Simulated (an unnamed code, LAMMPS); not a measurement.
# Glassy 73GeO2-27Al2O3 (mol %) (117 atoms): a short ab initio trajectory, part 2 of 3

Aim: follow glassy 73GeO2-27Al2O3 (mol %) (117 atoms) for a short time with forces from DFT, then look at structure and electrons in the last frame.

unnamed code; Kohn-Sham DFT, LDA, PAW (set soft_2), plane waves.

The cell: 24 Ge, 18 Al and 75 O. The quench rate of 10 K/ps far exceeds what a furnace or splat quench reaches. The network of bonds at the start is that of the classical potential that made the cell. Only the Γ point is sampled, in a cell whose shortest periodic width is 12 Å.

So far: The starting structure; The classical run that made the cell; Dynamics started at 400 K.

### Step 3. Dynamics started at 400 K (continued)

The trajectory, sampled:

```csv
time (fs),T (K),potential (meV/atom),conserved (meV/atom)
0.0,400,0.0,0.00
7.0,448,-6.2,-0.03
14.0,516,-15.0,-0.03
20.0,535,-17.6,-0.03
27.0,513,-15.2,-0.03
34.0,449,-7.6,-0.02
41.0,411,-3.4,-0.01
48.0,440,-7.7,-0.01
54.0,501,-16.2,-0.03
61.0,510,-18.3,-0.04
68.0,455,-12.3,-0.01
75.0,461,-14.0,-0.03
82.0,459,-14.8,-0.04
88.0,433,-12.4,-0.03
95.0,420,-11.7,-0.03
102.0,442,-15.2,-0.04
```

Mean square displacement from the first frame to the last: Ge 0.055 Å², Al 0.057 Å², O 0.096 Å².

Table of mean square displacement by time lag:

```csv
time lag (fs),Al (Å²),Ge (Å²),O (Å²)
1.0,4.0e-5,1.8e-5,7.1e-5
3.0,3.6e-4,1.6e-4,6.4e-4
5.0,9.8e-4,4.4e-4,0.00175
7.0,0.00189,8.5e-4,0.00336
11.0,0.00445,0.00205,0.00785
13.0,0.00602,0.00282,0.0106
15.0,0.00772,0.00370,0.0135
17.0,0.00951,0.00466,0.0166
19.0,0.0113,0.00571,0.0197
21.0,0.0132,0.00682,0.0229
23.0,0.0150,0.00799,0.0260
28.0,0.0192,0.0111,0.0334
30.0,0.0207,0.0124,0.0362
32.0,0.0221,0.0137,0.0389
34.0,0.0234,0.0151,0.0415
36.0,0.0246,0.0164,0.0440
38.0,0.0258,0.0177,0.0464
40.0,0.0269,0.0190,0.0487
44.0,0.0290,0.0217,0.0530
46.0,0.0300,0.0230,0.0549
48.0,0.0311,0.0243,0.0567
51.0,0.0326,0.0262,0.0591
```

Over the second half of 102 fs the temperature averages 461 K, falling from about 504 to 427 K (means over the first and last quarter of that half). The conserved energy stays within 0.047 meV/atom, peak to peak. From first frame to last O has the largest mean square displacement, 0.096 Å² at the end; the farthest move is 0.63 Å. The mean temperature of 461 K lies well off the 400 K of the input, so the thermostat hasn't yet brought the run to equilibrium. The count of bonds goes from 169 in the first frame to 171 in the last, by one set of cutoffs: 0 pairs passed out of them and 2 came within. The run spans 0.10 ps, too short for its means to be equilibrium values.

### Step 4. Structure statistics late in the run

The g(r) is a mean over the second half; what follows it is taken at the last frame.

Density 3.51 g/cm³, 13.87 Å³ an atom.

Mean of 14 frames. Pair distribution functions g(r), in bins of 0.2 Å:

```csv
r (Å),total,O-O,O-Ge,O-Al,Ge-Ge,Ge-Al,Al-Al
1.60,0.92,0.00,2.49,1.34,0.00,0.00,0.00
1.80,3.83,0.00,8.28,8.41,0.00,0.00,0.00
2.00,0.32,0.00,0.47,1.01,0.00,0.00,0.00
2.20,0.03,0.00,0.04,0.10,0.00,0.00,0.00
2.40,0.15,0.33,0.00,0.10,0.00,0.00,0.00
2.60,0.57,1.24,0.04,0.10,0.00,0.00,1.35
2.80,1.46,3.31,0.07,0.15,0.00,0.13,1.94
3.00,1.33,2.54,0.19,0.32,0.20,1.68,2.81
3.20,1.14,1.12,0.61,0.50,4.41,2.33,3.46
3.40,1.00,0.69,0.75,0.96,2.45,2.34,3.30
3.60,0.82,0.50,1.08,1.44,0.09,0.50,0.29
3.80,0.88,0.48,1.25,1.54,0.47,0.33,0.35
4.00,0.80,0.46,1.21,1.15,0.58,0.36,0.93
4.20,1.14,0.69,1.77,1.42,1.25,0.67,0.73
4.40,1.26,0.81,1.79,1.69,0.99,1.11,0.76
4.60,1.15,1.10,1.29,1.22,0.87,0.99,0.77
4.80,0.90,1.08,0.76,0.71,0.95,1.02,0.69
5.00,0.93,1.14,0.65,0.64,1.25,1.31,1.30
5.20,1.02,1.49,0.60,0.65,1.13,0.84,1.08
5.40,1.06,1.41,0.76,0.69,1.48,1.13,0.67
5.60,1.00,1.17,0.83,0.81,1.04,1.07,1.33
5.80,0.96,0.95,0.85,0.97,1.11,1.24,1.20
```

Bonds by pair of elements; cutoffs follow the first minimum of g(r), held within bounds set by covalent radii, and pairs that aren't listed don't count as bonded:

```csv
pair A-B,cutoff (Å),bonds,mean length (Å),spread (Å),shortest (Å),B about A,A about B
O-Ge,2.27,97,1.77,0.083,1.62,1.29,4.04
O-Al,2.27,74,1.80,0.094,1.66,0.987,4.11
```

How many atoms have how many bonded neighbours:

```csv
element,mean,2,3,4,5
Al,4.11,0,0,16,2
Ge,4.04,0,0,23,1
O,2.28,54,21,0,0
```

Bond angles, per cent of each kind in bins of 5°:

```csv
angle (°),O-Ge-O,O-Al-O,Al-O-Ge,Al-O-Al,Ge-O-Ge
70–75,0.7,0.0,0.0,0.0,0.0
75–80,0.7,0.9,0.0,0.0,0.0
80–85,0.0,8.6,0.0,0.0,0.0
85–90,1.4,2.6,0.0,0.0,0.0
90–95,4.7,5.2,0.0,8.3,0.0
95–100,9.5,12.9,2.1,13.9,0.0
100–105,20.9,15.5,2.1,0.0,0.0
105–110,15.5,6.9,8.5,11.1,0.0
110–115,18.9,17.2,10.6,11.1,5.9
115–120,14.2,11.2,10.6,8.3,2.9
120–125,9.5,7.8,12.8,8.3,17.6
125–130,2.0,5.2,10.6,2.8,5.9
130–135,0.7,1.7,6.4,8.3,20.6
135–140,0.7,2.6,6.4,11.1,14.7
140–145,0.0,0.0,10.6,5.6,2.9
145–150,0.0,0.0,8.5,0.0,0.0
150–155,0.0,0.0,2.1,2.8,20.6
155–160,0.7,0.0,4.3,0.0,2.9
160–165,0.0,0.0,2.1,5.6,2.9
165–170,0.0,0.0,0.0,0.0,2.9
170–175,0.0,1.7,2.1,2.8,0.0
```

Bond angles (no mean is given where the spread exceeds 20°):

```csv
angle,count,mean (°),spread (°)
O-Ge-O,148,109,10.7
O-Al-O,116,108,16.2
Al-O-Ge,47,129,17
Al-O-Al,36,-,-
Ge-O-Ge,34,136,13.7
```

Oxygen atoms by the number of network formers (Si, P, Ge, B, Al, As, Ga) bound to them:

```csv
network formers bound to O,O atoms,per cent
0,0,0
1,0,0
2,54,72
3,21,28
```

Network units: each former by its oxygen neighbours and how many of them bridge to another former:

```csv
former,O neighbours,bridging O,atoms
Ge,4,4,23
Ge,5,5,1
Al,4,4,16
Al,5,5,2
```

Bond length by coordination (bonds to H left out):

```csv
element,coordination,atoms,mean bond length (Å)
Al,4,16,1.78
Al,5,2,1.89
Ge,4,23,1.76
Ge,5,1,1.90
O,2,54,1.74
O,3,21,1.85
```

Rings of the network by King's shortest-path rule, up to 12 atoms, one path for each pair of neighbours; H, halogens, alkali and alkaline-earth atoms are left out, and the last column divides by all other atoms, bonded or not:

```csv
ring size (atoms),rings,per network atom
4,5,0.043
6,11,0.094
8,28,0.239
10,38,0.325
12,29,0.248
```

First main peaks of g(r), for some of the pairs, lie near 2.8 Å (O-O), 1.7 Å (O-Ge), 1.8 Å (O-Al), 3.2 Å (Ge-Ge), 3.3 Å (Ge-Al) and 3.2 Å (Al-Al). By these cutoffs 89 % of Al atoms have 4, 96 % of Ge atoms have 4 and 72 % of O atoms have 2 bonded neighbours. The O-Ge-O angle averages 109° with a spread of 11°. 72 % of the oxygens bridge two formers (Ge and Al) and 0 % are non-bridging; 28 % join three. The commonest Ge unit has 4 oxygens, 4 of them shared with other formers (23 of 24 atoms). Rings of 10 atoms are the most common (34 % of those counted); sizes run from 4 to 12, where the search stops.

### Step 5. Single point at the last frame

The last frame is solved again with fuller output, to read the electronic structure of a thermally displaced geometry.

File input.yaml:

```yaml
crystal:
  lattice:
    - [11.75225, 0.0, 0.0]
    - [0.0, 11.75225, 0.0]
    - [0.0, 0.0, 11.75225]
  atoms:
    - { symbol: Ge, position: [0.3856, 0.36863, 0.52349] }
    - { symbol: Ge, position: [0.05048, 0.26439, 0.34893] }
    - { symbol: Ge, position: [0.31423, 0.92813, 0.75709] }
    - { symbol: Ge, position: [0.33782, 0.20539, 0.73783] }
    - { symbol: Ge, position: [0.54547, 0.66921, 0.69569] }
    - { symbol: Ge, position: [0.26502, 0.81459, 0.5153] }
    - { symbol: Ge, position: [0.66619, 0.91037, 0.71884] }
    - { symbol: Ge, position: [0.88903, 0.17175, 0.12673] }
    - { symbol: Ge, position: [0.61944, 0.50319, 0.50624] }
    - { symbol: Ge, position: [0.91634, 0.90244, 0.18098] }
    - { symbol: Ge, position: [0.64471, 0.1687, 0.29234] }
    - { symbol: Ge, position: [0.44863, 0.54345, 0.1036] }
    - { symbol: Ge, position: [0.27672, 0.58896, 0.65354] }
    - { symbol: Ge, position: [0.65476, 0.71659, 0.34029] }
    - { symbol: Ge, position: [0.23246, 0.57985, 0.93643] }
    - { symbol: Ge, position: [0.95787, 0.10511, 0.62246] }
    - { symbol: Ge, position: [0.6979, 0.76118, 0.07484] }
    - { symbol: Ge, position: [0.94721, 0.53227, 0.697] }
    - { symbol: Ge, position: [0.90242, 0.64967, 0.43936] }
    - { symbol: Ge, position: [0.59268, 0.30421, 0.77927] }
    - { symbol: Ge, position: [0.88804, 0.9622, 0.84703] }
    - { symbol: Ge, position: [0.6457, 0.53844, 0.90859] }
    - { symbol: Ge, position: [0.68357, 0.15807, 0.57404] }
    - { symbol: Ge, position: [0.01341, 0.89836, 0.44038] }
    - { symbol: Al, position: [0.48054, 0.0932, 0.12325] }
    - { symbol: Al, position: [0.08145, 0.32689, 0.70728] }
    - { symbol: Al, position: [0.48794, 0.94324, 0.33671] }
    - { symbol: Al, position: [0.36809, 0.7486, 0.26781] }
    - { symbol: Al, position: [0.85651, 0.32591, 0.87302] }
    - { symbol: Al, position: [0.50877, 0.93518, 0.93551] }
    - { symbol: Al, position: [0.68667, 0.1098, 0.91346] }
    - { symbol: Al, position: [0.01812, 0.51017, 0.2286] }
    - { symbol: Al, position: [0.24626, 0.04917, 0.36541] }
    - { symbol: Al, position: [0.43639, 0.3106, 0.25456] }
    - { symbol: Al, position: [0.1504, 0.2971, 0.93521] }
    - { symbol: Al, position: [0.21858, 0.43882, 0.15708] }
    - { symbol: Al, position: [0.1362, 0.84961, 0.92119] }
    - { symbol: Al, position: [0.89038, 0.56825, 0.97403] }
    - { symbol: Al, position: [0.85401, 0.34552, 0.54423] }
    - { symbol: Al, position: [0.12595, 0.71096, 0.13558] }
    - { symbol: Al, position: [0.12887, 0.06132, 0.09871] }
    - { symbol: Al, position: [0.29821, 0.91113, 0.13498] }
    - { symbol: O, position: [0.81433, 0.04256, 0.94717] }
    - { symbol: O, position: [0.19404, 0.42821, 0.00226] }
    - { symbol: O, position: [0.41215, 0.97808, 0.04095] }
    - { symbol: O, position: [0.45668, 0.25775, 0.81332] }
    - { symbol: O, position: [0.83421, 0.19812, 0.57308] }
    - { symbol: O, position: [0.21226, 0.01869, 0.21564] }
    - { symbol: O, position: [0.25645, 0.77133, 0.17082] }
    - { symbol: O, position: [0.15761, 0.16917, 0.39376] }
    - { symbol: O, position: [0.15337, 0.69649, 0.98308] }
    - { symbol: O, position: [0.57928, 0.65986, 0.84452] }
    - { symbol: O, position: [0.58258, 0.30222, 0.27834] }
    - { symbol: O, position: [0.9447, 0.06882, 0.76328] }
    - { symbol: O, position: [0.29151, 0.07516, 0.75848] }
    - { symbol: O, position: [0.112, 0.39214, 0.26143] }
    - { symbol: O, position: [0.57558, 0.8342, 0.37889] }
    - { symbol: O, position: [0.01231, 0.75454, 0.46576] }
    - { symbol: O, position: [0.57546, 0.50091, 0.04359] }
    - { symbol: O, position: [0.68634, 0.01571, 0.61587] }
    - { symbol: O, position: [0.97257, 0.03402, 0.12443] }
    - { symbol: O, position: [0.38326, 0.02498, 0.40292] }
    - { symbol: O, position: [0.42069, 0.8762, 0.83584] }
    - { symbol: O, position: [0.01029, 0.3172, 0.84329] }
    - { symbol: O, position: [0.9465, 0.51913, 0.09563] }
    - { symbol: O, position: [0.15033, 0.18485, 0.0207] }
    - { symbol: O, position: [0.5832, 0.12551, 0.01621] }
    - { symbol: O, position: [0.98692, 0.86407, 0.90661] }
    - { symbol: O, position: [0.71465, 0.24542, 0.83688] }
    - { symbol: O, position: [0.39104, 0.18947, 0.18291] }
    - { symbol: O, position: [0.18634, 0.86028, 0.78542] }
    - { symbol: O, position: [0.8583, 0.25723, 0.01295] }
    - { symbol: O, position: [0.93416, 0.95389, 0.32552] }
    - { symbol: O, position: [0.00144, 0.20625, 0.21994] }
    - { symbol: O, position: [0.07471, 0.20148, 0.62473] }
    - { symbol: O, position: [0.00438, 0.78135, 0.16264] }
    - { symbol: O, position: [0.3691, 0.34636, 0.38191] }
    - { symbol: O, position: [0.95583, 0.58768, 0.83733] }
    [... 33 atom lines left out ...]
    - { symbol: O, position: [0.73462, 0.40934, 0.48138] }
    - { symbol: O, position: [0.43911, 0.63557, 0.21814] }
    - { symbol: O, position: [0.56735, 0.81877, 0.6547] }
    - { symbol: O, position: [0.36674, 0.59325, 0.98441] }
    - { symbol: O, position: [0.36916, 0.42938, 0.16287] }
    - { symbol: O, position: [0.07742, 0.47192, 0.67209] }
kpoints:
  mp_grid: { grid: [1, 1, 1] }
hamiltonian:
  xc: lda
scf:
  occupations: { method: fixed }
output:
  forces: true
  stress: true
  populations: intrinsic
  dos:
    method: { smearing: { sigma: 0.08 } }
    de: 0.1
    projected: { site_lists: { Al: [Al], Ge: [Ge], O: [O] } }
  eigenvalues: true
  write_density: true
  write_potential: true
  volumetric_format: npy
```

Run with:

```sh
> dft run input.yaml --threads 4 --pin off --max-ram 8192MiB --backend cpu --events-out ev --progress --plain --runs-dir out
```

Numbers of over 12 decimals in the logs are rounded to 6 here.

The program printed:

```text
[...]
Crystal: 117 atoms, lattice volume = 1623.166 Å³
Basis set: ecut = 420 eV, 31559 PW (Γ)
Bands: 537, of which v1, the nominal top of the filled ones, is band 420 counted from 1 (419 counted from 0)
Symmetry: 1 space group operations
[...]
k-points: 1
[...]
SCF iter   1: F=—  HF=-152097.142140 eV  |F-HF|=—  |Δ(HF+E_count)|=         —  Δρ=1.48e-2  dr2=3.30e0  ethr=1.77e-3  ⟨swp⟩=5.0  Hψ=1805  notcnv=0  defer=114
[...]
SCF iter  11: F=-152096.183934 eV  HF=-152096.183934 eV  |F-HF|=7.86e-9  |Δ(HF+E_count)|=  4.95e-10  Δρ=7.59e-7  dr2=1.31e-8  ethr=1.19e-11  ⟨swp⟩=6.0  Hψ=2870  notcnv=0
SCF 1 converged in 11 iterations: F = -152096.183934 eV  dr2 = 1.31e-8
[...]
SCF converged after 11 iterations
Free energy (F): -152096.183934 eV
[...]
Internal energy: -152096.183934 eV  (E = F + TS)
E sigma→0 (E₀):  -152096.183934 eV
Fermi energy:    3.469493 eV
[...]
--- Forces (eV/Å), atoms counted from 1 ---
  atom   1  Ge    -3.02264185     0.62437609    -0.58334301
  atom   2  Ge     1.91108998    -0.08448924    -1.00081160
  atom   3  Ge    -1.09644607    -0.27503084    -2.64686171
  atom   4  Ge     0.80974309     3.41047958    -0.33608752
  atom   5  Ge     4.02917831     1.25412394     1.29000311
  atom   6  Ge    -0.72066051    -0.20928128     0.20197524
  atom   7  Ge    -1.02956234     0.67996702    -0.05124257
  atom   8  Ge    -1.15905930    -0.40626510     1.31440260
  atom   9  Ge     4.02786393     1.47490623    -1.12616499
  atom  10  Ge     1.94779443    -0.72635408     1.25689619
  atom  11  Ge     0.12112374     0.48789374    -2.40389939
  atom  12  Ge    -0.26148565     1.62993914    -0.18349604
  atom  13  Ge    -1.57329309     0.47290232     0.93344010
  atom  14  Ge    -0.37220501    -0.67463724    -0.17080909
[...]
atom 116  O     -0.02569814    -1.18554352     0.57452837
  atom 117  O      0.33825212    -0.75704459    -0.96727079
  max |Σ_I F_I| component: 1.77e-4 eV/Å
--- Stress (GPa, compression-positive) ---
       -3.056654       2.295538       0.932641
        2.295538      -4.069621       0.648858
        0.932641       0.648858      -5.040504
  P = ⅓ Tr σ = -4.0556 GPa (-40.556 kbar)
--- Band table (eV) ---
[...]
--- intrinsic populations: 117 sites ---
  site symbol       q [e]
     0     Ge     12.4271
     1     Ge     12.4951
     2     Ge     12.4862
[...]
116      O      6.8254
  spilling = -0.000000 (of n_electrons = 840.000000)
```

Run time: 52 s. Hardware: 4 threads of Arm Neoverse V1, shared host; peak memory 2.3 GiB; 3.3 min of CPU time.

The run gave:

```yaml
free_energy: -152096.1839 eV
free_energy_per_atom: -1299.9674 eV/atom
scf_cycles: 11
pressure: -4.056 GPa
r_m_s_force_component: 0.9622 eV/Å
longest_force: 4.435 eV/Å
fermi_energy: 3.469 eV
spacing_of_highest_filled_and_lowest_empty_level: 2.183 eV
```

Neighbours are counted within 2.27 Å (O-Ge), 2.27 Å (O-Al), the cutoffs taken from the dynamics.

Length of the force by element and coordination:

```csv
element,coordination,atoms,mean length of the force (eV/Å),spread,least,most
Al,all,18,1.48,0.541,0.393,2.31
Al,4,16,1.53,0.501,0.603,2.31
Al,5,2,1.03,0.639,0.393,1.67
Ge,all,24,2.31,0.972,0.777,4.43
Ge,4,23,2.38,0.944,0.777,4.43
Ge,5,1,0.864,0,0.864,0.864
O,all,75,1.19,0.553,0.244,2.98
O,2,54,1.18,0.600,0.265,2.98
O,3,21,1.23,0.408,0.244,2.09
```

Intrinsic-atomic-orbital charges by element and coordination:

```csv
element,coordination,atoms,mean charge (e),spread,least,most
Al,all,18,1.31,0.0297,1.25,1.37
Al,4,16,1.31,0.0298,1.25,1.37
Al,5,2,1.29,0.0225,1.27,1.32
Ge,all,24,1.53,0.025,1.46,1.57
Ge,4,23,1.53,0.024,1.46,1.57
Ge,5,1,1.49,0,1.49,1.49
O,all,75,-0.804,0.0564,-0.943,-0.712
O,2,54,-0.793,0.0519,-0.929,-0.712
O,3,21,-0.832,0.0578,-0.943,-0.739
```

[end of part 2 of 3]

[Logs are printed without paths, hosts, clocks, repeated set-up lines and the standing remarks that a program may print on its own settings, such as how far it seeks lower states.]

[Hosts, paths, dates, database ids (printed as entryN), source tags and the programs' standing remarks are cut or masked in the printed files.]
